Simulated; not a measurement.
# Cd/SiC/Cd: the effect of an inserted layer, part 3 of 3

The clean Cd/SiC/Cd junction against two with a changed interface. Both electrodes are Cd hcp(0001); the barrier is SiC wurtzite(0001) (whole bilayers). In the first transport cell, after relaxation, the nearest pair of electrode and barrier is Cd–C at 2.26 Å, along the normal, at the lower face and Cd–Si at 3.14 Å, at a slant, at the upper one. Added layers are forced onto the same net, whatever their own spacing. All share a net of side 3.03 Å, which strains the lower electrode by +0.0 % and the barrier by -1.9 %, against typed lattice constants near PBE's. The first steps treat the bulk electrodes alone.

PBE DFT, plane waves, PAW files (the session's first sound run).

So far, transmission at the Fermi level (a spin, zone mean): step 4 (the open system: T(E), inserted clean, atomic planes in the barrier 8) 0.00853; step 5 (conductance on a fine mesh, inserted clean, atomic planes in the barrier 8) 0.00838; step 7 (the open system: T(E), inserted 2 monolayer of Hf at the left face, gap between …) 0.0109; step 8 (conductance, inserted 2 monolayer of Hf at the left face, gap between the …) 0.00470.

### Step 9. Relaxation, 17 atoms, inserted 1 monolayer of Ag at the left face

This step: PBE DFT, plane waves, PAW files.

System of this step: Cd/1 monolayer of Ag/SiC/Cd. The cell holds 17 atoms: 8 Cd, 1 Ag, 4 C and 4 Si. Cell: a = 3.030 Å, b = 3.030 Å, c = 47.987 Å, α = 90.0°, β = 90.0°, γ = 120.0°. Vacuum lies along c.

File input.yaml:

```yaml
crystal:
  lattice:
    - [3.03, 0.0, 0.0]
    - [-1.515, 2.6240569735, 0.0]
    - [0.0, 0.0, 47.9868163674]
  atoms:
    - { symbol: Cd, position: [0.0, 0.0, 0.1667124557] }
    - { symbol: Cd, position: [0.33333333, 0.66666667, 0.2261037681] }
    - { symbol: Cd, position: [0.0, 0.0, 0.2854950805] }
    - { symbol: Cd, position: [0.33333333, 0.66666667, 0.3448863928] }
    - { symbol: Ag, position: [0.66666667, 0.33333333, 0.3941270164] }
    - { symbol: C, position: [0.66666667, 0.33333333, 0.4412232851] }
    - { symbol: Si, position: [0.0, 0.0, 0.4543953665] }
    - { symbol: C, position: [0.0, 0.0, 0.4947683315] }
    - { symbol: Si, position: [0.66666667, 0.33333333, 0.507940413] }
    - { symbol: C, position: [0.66666667, 0.33333333, 0.548313378] }
    - { symbol: Si, position: [0.0, 0.0, 0.5614854594] }
    - { symbol: C, position: [0.0, 0.0, 0.6018584244] }
    - { symbol: Si, position: [0.66666667, 0.33333333, 0.6150305058] }
    - { symbol: Cd, position: [0.0, 0.0, 0.6551136072] }
    - { symbol: Cd, position: [0.66666667, 0.33333333, 0.7145049195] }
    - { symbol: Cd, position: [0.0, 0.0, 0.7738962319] }
    - { symbol: Cd, position: [0.66666667, 0.33333333, 0.8332875443] }
kpoints:
  mp_grid: { grid: [8, 8, 1] }
scf:
  occupations: { method: fermi_dirac, width: 0.1 }
  max_iter: 150
hamiltonian:
  xc: pbe
efield:
  axis: 3
  dipole_correction: true
relax:
  f_tol: 0.04
  max_steps: 60
output:
  forces: true
```

Command:

```sh
> dft run input.yaml --threads 4 --pin off --max-ram 10240MiB --backend cpu --events-out ev --progress --plain --runs-dir out
```

The job ended after 1.8 min (4 threads of Intel Xeon at 2.50GHz (Skylake/Cascade Lake), shared host; peak memory 1.4 GiB; 6.7 min of CPU time).

Relaxation path:

| step | energy less that of the first step (eV) | largest force component (eV/Å) |
| --- | --- | --- |
| 1 | 0.0000 | 3.2483 |
| 2 | -0.6216 | 1.3020 |
| 3 | -0.8564 | 0.1937 |
| 4 | -0.9010 | 0.1430 |
| 5 | -0.9064 | 0.0555 |
| 6 | -0.9080 | 0.0352 |
| 7 | -0.9083 | 0.0102 |

Forces are held to the 6 operations that the run works with; a distortion that breaks them can't arise in this run.

The atoms that moved most (Å):

```
atom     dx     dy      dz  length
Cd14  0.000  0.000   0.445   0.445
Cd15  0.000  0.000   0.307   0.307
 Cd2  0.000  0.000   0.249   0.249
 Cd1  0.000  0.000   0.240   0.240
Si11  0.000  0.000  -0.237   0.237
Si13  0.000  0.000  -0.228   0.228
Cd17  0.000  0.000   0.225   0.225
 C12  0.000  0.000  -0.218   0.218
```

The relaxed structure:

```cif
data_structure
_symmetry_space_group_name_H-M 'P 1'
_symmetry_Int_Tables_number 1
_cell_length_a 3.0300
_cell_length_b 3.0300
_cell_length_c 47.9868
_cell_angle_alpha 90.000
_cell_angle_beta 90.000
_cell_angle_gamma 120.000
_cell_volume 381.54
loop_
_atom_site_label
_atom_site_type_symbol
_atom_site_fract_x
_atom_site_fract_y
_atom_site_fract_z
_atom_site_occupancy
Cd1 Cd 0.00000 0.00000 0.17171 1
Cd2 Cd 0.33333 0.66667 0.23129 1
Cd3 Cd 0.00000 0.00000 0.28698 1
Cd4 Cd 0.33333 0.66667 0.34325 1
Ag5 Ag 0.66667 0.33333 0.39296 1
C6 C 0.66667 0.33333 0.43907 1
Si7 Si 0.00000 0.00000 0.45020 1
C8 C 0.00000 0.00000 0.49111 1
Si9 Si 0.66667 0.33333 0.50345 1
C10 C 0.66667 0.33333 0.54408 1
Si11 Si 0.00000 0.00000 0.55655 1
C12 C 0.00000 0.00000 0.59731 1
Si13 Si 0.66667 0.33333 0.61027 1
Cd14 Cd 0.00000 0.00000 0.66439 1
Cd15 Cd 0.66667 0.33333 0.72089 1
Cd16 Cd 0.00000 0.00000 0.77764 1
Cd17 Cd 0.66667 0.33333 0.83798 1
```

The largest force component on a free atom ends at 0.010 eV/Å. At one or more of this run's solves the program warned of density in the dipole ramp over its bound, where dipole, forces and levels can be off.

### Step 10. T(E) of the junction, inserted 1 monolayer of Ag at the left face, gap between the electrodes 15.41 Å

This step: PBE DFT, plane waves, PAW files; ballistic transmission by layer matching between semi-infinite leads.

System of this step: Cd/1 monolayer of Ag/SiC/Cd. The cell holds 31 atoms: 22 Cd, 1 Ag, 4 C and 4 Si. Cell: a = 3.030 Å, b = 3.030 Å, c = 87.764 Å, α = 90.0°, β = 90.0°, γ = 120.0°. Regions: left electrode, 11 atoms (11 Cd); barrier, 9 atoms (1 Ag, 4 C and 4 Si); right electrode, 11 atoms (11 Cd). Vacuum lies along c.

File input.yaml:

```yaml
crystal:
  lattice:
    - [3.03, 0.0, 0.0]
    - [-1.515, 2.6240569735, 0.0]
    - [0.0, 0.0, 87.7643810465]
  atoms:
    - { symbol: Cd, position: [0.33333333, 0.66666667, 0.0797590083] }
    - { symbol: Cd, position: [0.0, 0.0, 0.1132718106] }
    - { symbol: Cd, position: [0.33333333, 0.66666667, 0.1467846129] }
    - { symbol: Cd, position: [0.0, 0.0, 0.1802974152] }
    - { symbol: Cd, position: [0.33333333, 0.66666667, 0.2138102175] }
    - { symbol: Cd, position: [0.0, 0.0, 0.2473230198] }
    - { symbol: Cd, position: [0.33333333, 0.66666667, 0.2808358221] }
    - { symbol: Cd, position: [0.0, 0.0, 0.3143486244] }
[... 19 atom lines left out ...]
    - { symbol: Cd, position: [0.66666667, 0.33333333, 0.8197025848] }
    - { symbol: Cd, position: [0.0, 0.0, 0.8532153871] }
    - { symbol: Cd, position: [0.66666667, 0.33333333, 0.8867281894] }
    - { symbol: Cd, position: [0.0, 0.0, 0.9202409917] }
kpoints:
  mp_grid: { grid: [12, 12, 1] }
scf:
  occupations: { method: fermi_dirac, width: 0.1 }
  max_iter: 150
hamiltonian:
  xc: pbe
output:
  transmission:
    kmesh: [12, 12]
    e_range: [-2.5, 2.5]
    de: 0.1
    leads: [[4, 6], [25, 27]]
  dos: { projected: true, e_range: [-6, 5], de: 0.05 }
  write_potential: true
  write_density: true
  volumetric_format: npy
```

Wall time 6.5 min (4 threads); peak memory 6.4 GiB.

At the Fermi level the transmission is 0.015, as a zone mean for one spin on this coarse mesh. In the worse lead the potential repeats within 59 meV, which the program flags as too much for a lead, so G carries that doubt.

### Step 11. Conductance, inserted 1 monolayer of Ag at the left face, gap between the electrodes 15.41 Å

input.yaml, as its differences from that of step 10:

```diff
@@ -46,9 +46,5 @@
   transmission:
-    kmesh: [12, 12]
-    e_range: [-2.5, 2.5]
-    de: 0.1
+    kmesh: [30, 30]
+    e_range: [-0.26, 0.27]
+    de: 0.0375
     leads: [[4, 6], [25, 27]]
-  dos: { projected: true, e_range: [-6, 5], de: 0.05 }
-  write_potential: true
-  write_density: true
-  volumetric_format: npy
```

Run time: 7.8 min. Hardware: 4 threads; peak memory 5.4 GiB; 27 min of CPU time.

G = 1.3e13 S/m² (1/G = 0.0781 Ω µm²), 1.6 times the clean junction, a change inside the error estimates. The largest error estimate is 65 %, from the leads' distance from neutrality. In the worse lead the potential repeats within 59 meV, which the program flags as too much for a lead, so G carries that doubt.

### Step 12. The runs side by side

This step: Conductance with and without an inserted layer.

No new run: the results side by side.

Ladder, by row:

```csv
level,run,G (S/m²),resistance beyond half of each lead's own (Ω µm²),core seconds
clean,converged,8.24e12,0.1198,1430
2 monolayer of Hf at the left face,converged,7.32e12,0.135,1897
1 monolayer of Ag at the left face,converged,1.28e13,0.07646,1626
```

### Step 13. A repeat with changed settings

This step: PBE DFT, plane waves, PAW files; ballistic transmission by layer matching between semi-infinite leads; changed: hamiltonian.xc = "pbe96".

System of this step: Cd/SiC/Cd. The cell holds 30 atoms: 22 Cd, 4 C and 4 Si. Cell: a = 3.030 Å, b = 3.030 Å, c = 85.316 Å, α = 90.0°, β = 90.0°, γ = 120.0°. Regions: left electrode, 11 atoms (11 Cd); barrier, 8 atoms (4 C and 4 Si); right electrode, 11 atoms (11 Cd). Vacuum lies along c.

This run repeats an earlier one, its twin (the spectrum run, 8 atomic planes between the electrodes, clean), with one setting changed (hamiltonian.xc; files written aside). The setting was drawn as a possible misstep, on purpose. Where the input is shown as a difference, that is against the step before, not the twin.

File input.yaml:

```yaml
crystal:
  lattice:
    - [3.03, 0.0, 0.0]
    - [-1.515, 2.6240569735, 0.0]
    - [0.0, 0.0, 85.316337482]
  atoms:
    - { symbol: Cd, position: [0.33333333, 0.66666667, 0.0820475914] }
    - { symbol: Cd, position: [0.0, 0.0, 0.1165220009] }
    - { symbol: Cd, position: [0.33333333, 0.66666667, 0.1509964103] }
    - { symbol: Cd, position: [0.0, 0.0, 0.1854708197] }
    - { symbol: Cd, position: [0.33333333, 0.66666667, 0.2199452292] }
    - { symbol: Cd, position: [0.0, 0.0, 0.2544196386] }
    - { symbol: Cd, position: [0.33333333, 0.66666667, 0.288894048] }
    - { symbol: Cd, position: [0.0, 0.0, 0.3233684575] }
[... 18 atom lines left out ...]
    - { symbol: Cd, position: [0.33333333, 0.66666667, 0.8145291803] }
    - { symbol: Cd, position: [0.66666667, 0.33333333, 0.8490035897] }
    - { symbol: Cd, position: [0.33333333, 0.66666667, 0.8834779991] }
    - { symbol: Cd, position: [0.66666667, 0.33333333, 0.9179524086] }
kpoints:
  mp_grid: { grid: [12, 12, 1] }
scf:
  occupations: { method: fermi_dirac, width: 0.1 }
  max_iter: 150
hamiltonian:
  xc: pbe96
output:
  transmission:
    kmesh: [12, 12]
    e_range: [-2.5, 2.5]
    de: 0.1
    leads: [[4, 6], [24, 26]]
  dos: { projected: true, e_range: [-6, 5], de: 0.05 }
  write_potential: true
  write_density: true
  volumetric_format: npy
```

Run time: 0.06 s. Hardware: 4 threads; peak memory 0.027 GiB.

The input was rejected at the start.

The program's message: “Error: YAML parse error: error: line 43 column 7: hamiltonian.xc: unknown variant `pbe96`, expected one of `lda`, `lda-pw`, `pw92`, `pbe`, `pbesol`, `rpbe`, `revpbe`, `blyp`, `pbe0`, `revpbe0`, `b3lyp …”

The change that led to it: hamiltonian.xc = "pbe96".

### Step 14. Summary of results

```
conductance, clean                              : 8.2e12 S/m²
conductance, 2 monolayer of Hf at the left face : 7.3e12 S/m²
conductance, 1 monolayer of Ag at the left face : 1.3e13 S/m²
```

**Reading.** With 2 monolayer of Hf at the left face the conductance is 0.89 times that of the clean junction, a change inside the error estimates. With 1 monolayer of Ag at the left face the conductance is 1.6 times that of the clean junction, a change inside the error estimates. The program's largest error estimate on these conductances is 205 %, from the leads' potential steps, in the run that gave 7.3e12 S/m², so that value may be off by a large factor, and what is derived from it shares the doubt. In 3 of these 3 runs a lead's potential steps by more than 25 meV, which the program flags as too much. No spin-orbit coupling, phonons, disorder or image charges enter; the interfaces are ordered, one cell wide and lattice-matched by strain. Semilocal gaps are too small, which can bring a band edge of the barrier nearer to the Fermi level than it is.

[Logs are printed without paths, hosts, clocks, repeated set-up lines and the standing remarks that a program may print on its own settings, such as how far it seeks lower states.]

[Hosts, paths, dates, database ids (printed as entryN), source tags and the programs' standing remarks are cut or masked in the printed files.]
